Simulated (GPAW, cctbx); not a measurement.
## NaF under hydrostatic strain (PBE): the mean inner potential

Strain changes the phase that electron holography measures. Question: does V₀ of NaF scale with the atom density n, as it must for free atoms?

NaF (Fm-3m, 8 atoms in the cube) is run at 7 fixed lattice constants; settings at the smallest: PBE, 600 eV, 9×9×9 k-points, Fermi–Dirac width 0.02 eV. All densities: GPAW, PBE, all-electron density rebuilt from PAW, static atoms, no spin–orbit coupling; “free” means superposed spherical PBE atoms. V₀ of the crystal comes from an unrelaxed slab of 16 atoms, normal [001] (PBE, 500 eV, 4×4×1 k-points, Fermi–Dirac width 0.02 eV).

| a (Å) | n (atoms per 100 Å³) | V₀ free (V) | V₀ crystal (V) |
| --- | --- | --- | --- |
| 4.5120 | 8.709 | 13.78 | 8.13 |
| 4.5825 | 8.313 | 13.16 | 7.77 |
| 4.6436 | 7.990 | 12.64 | 7.47 |
| 4.7611 | 7.413 | 11.73 | 6.91 |
| 4.8222 | 7.134 | 11.29 | 6.66 |
| 4.8880 | 6.850 | 10.84 | 6.39 |

**Problem.** Fit V₀ of the crystal against n and predict it at a = 4.7000 Å.

Take x = n − 7.7. Least squares by hand for V₀ = A + B·x, n = 6: Σx = 0.2090, Σy = 43.330, Σx² = 2.60318, Σxy = 3.948. B = (nΣxy − ΣxΣy)/(nΣx² − (Σx)²) = 0.940, A = (Σy − BΣx)/n = 7.189. Residuals: -0.01, +0.01, +0.01, -0.01, 0.00, 0.00 V.

At x = 0.005 the line gives 7.19 V.

The withheld run gives 7.19 V: the line misses by +0.01 V, on a range of 1.74 V across the series. Its full row: a (Å) 4.7000, n (atoms per 100 Å³) 7.705, V₀ free (V) 12.20, V₀ crystal (V) 7.19.

Free atoms give V₀ ∝ n exactly (1.583 V per unit of n). The crystal follows n^1.00, close to proportion. Bonding and surfaces lower V₀ by 41 % at the largest cell and 41 % at the smallest. The slab's surface dipoles are part of these values.

Measured cost of this study's runs, whether or not they are used above (NaF), on shared hosts:

| program | run | level | atoms | k-mesh | cutoff | hardware | runs | wall time |
| --- | --- | --- | --- | --- | --- | --- | --- | --- |
| GPAW | SCF and density | PBE | 2 | 9×9×9 | 600 eV | 4 MPI ranks of Arm Neoverse N1 | 2 | 9.1 to 11 s each |
| cctbx | structure factors | – | – | – | – | 1 thread of Arm Neoverse N1 | 7 | 0.45 to 0.79 s each |
| GPAW | slab of the crystal | PBE | – | 4×4×1 | 500 eV | 4 MPI ranks of Arm Neoverse N1 | 7 | 62 s to 1.7 min each |
| GPAW | SCF and density | PBE | 2 | 8×8×8 | 600 eV | 4 MPI ranks of Arm Neoverse N1 | 5 | 8.5 to 15 s each |

Each time is that of one step. Some steps read the files of earlier runs, which need not all be listed here.
